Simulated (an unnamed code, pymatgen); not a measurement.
# LaB₃Pd: calculated diffraction lines

```cif
data_sample
_cell_length_a 3.53841
_cell_length_b 3.53841
_cell_length_c 10.44296
_cell_angle_alpha 90.0000
_cell_angle_beta 90.0000
_cell_angle_gamma 90.0000
_space_group_name_H-M_alt 'I-4m2'
_space_group_IT_number 119
loop_
_space_group_symop_operation_xyz
  'x,y,z'
  'y,-x,-z'
  '-x,-y,z'
  '-y,x,-z'
  '-x,y,z'
  '-y,-x,-z'
  'x,-y,z'
  'y,x,-z'
  'x+1/2,y+1/2,z+1/2'
  'y+1/2,-x+1/2,-z+1/2'
  '-x+1/2,-y+1/2,z+1/2'
  '-y+1/2,x+1/2,-z+1/2'
  '-x+1/2,y+1/2,z+1/2'
  '-y+1/2,-x+1/2,-z+1/2'
  'x+1/2,-y+1/2,z+1/2'
  'y+1/2,x+1/2,-z+1/2'
loop_
_atom_site_label
_atom_site_type_symbol
_atom_site_fract_x
_atom_site_fract_y
_atom_site_fract_z
_atom_site_occupancy
  La1 La 0.000000 0.000000 0.000000 1
  Pd1 Pd 0.500000 0.000000 0.250000 1
  B1 B 0.000000 0.500000 0.250000 1
  B2 B 0.000000 0.000000 0.35109 1
```

The structure is made up (other elements in a known structure type) and was relaxed with DFT (PBEsol) in that symmetry; it need not be stable.

Give the powder pattern for neutrons of λ = 1.909 Å (absorption by B left out), 2θ from 0° to 90° (lines of intensity 0.5 or more; no thermal factor).

```tsv
2θ (°)	d (Å)	I	hkl
21.066	5.2215	11.6	002
33.096	3.3513	2.2	101
42.890	2.6107	9.4	004
44.852	2.5020	8.9	110
45.244	2.4815	100.0	103
50.052	2.2564	67.2	112
63.794	1.8064	23.7	114
64.103	1.7986	12.8	105
65.300	1.7692	75.4	200
66.516	1.7405	1.2	006
69.450	1.6756	5.7	202
75.190	1.5646	1.2	211
81.342	1.4646	14.6	204
82.995	1.4406	83.1	213
83.833	1.4288	95.0	116
87.951	1.3747	0.5	107
```

The strongest lines are 103 at 45.24°, 116 at 83.83° and 213 at 83.00°. Calculated with pymatgen: kinematic powder neutron diffraction, constant wavelength, bound coherent scattering lengths of natural elements, Lorentz factor 1/(sin² θ cos θ), nuclear scattering alone.

Intensity goes as |F|² × multiplicity × Lorentz factor, with F = Σ b exp(−B s²) × Σ exp 2πi(hx + ky + lz) over the elements, s = sin θ/λ (b in fm):

| hkl | s (Å⁻¹) | La: b·T × phase sum | Pd: b·T × phase sum | B: b·T × phase sum | abs F | m | L | I |
| --- | --- | --- | --- | --- | --- | --- | --- | --- |
| 103 | 0.201 | 8.24 × (2.00) | 5.91 × (0.00+2.00i) | 5.30 × (3.78-2.00i) | 36.5 | 8 | 7.3 | 100.0 |
| 114 | 0.277 | 8.24 × (2.00) | 5.91 × (-2.00) | 5.30 × (-5.30) | 23.4 | 8 | 4.2 | 23.7 |
| 213 | 0.347 | 8.24 × (2.00) | 5.91 × (0.00-2.00i) | 5.30 × (3.78+2.00i) | 36.5 | 16 | 3.0 | 83.1 |

For 103, |F| is 61 % of what all atoms in phase would give; for 114 it is 39 %.

Wall times of the underlying runs (LaB3Pd), all on 4 threads of Intel Xeon Platinum 8375C at 2.90GHz (Ice Lake), shared host:

| program | run | level | atoms | k-mesh | cutoff | wall time |
| --- | --- | --- | --- | --- | --- | --- |
| pymatgen | neutron powder pattern | – | – | – | – | 1.3 s |
| unnamed code | cell relaxation | PBEsol | 5 | 10×10×10 | 420 eV | 59 s |

[Logs are printed without paths, hosts, clocks, repeated set-up lines and the standing remarks that a program may print on its own settings, such as how far it seeks lower states.]

[A formula made up here can match a known compound.]
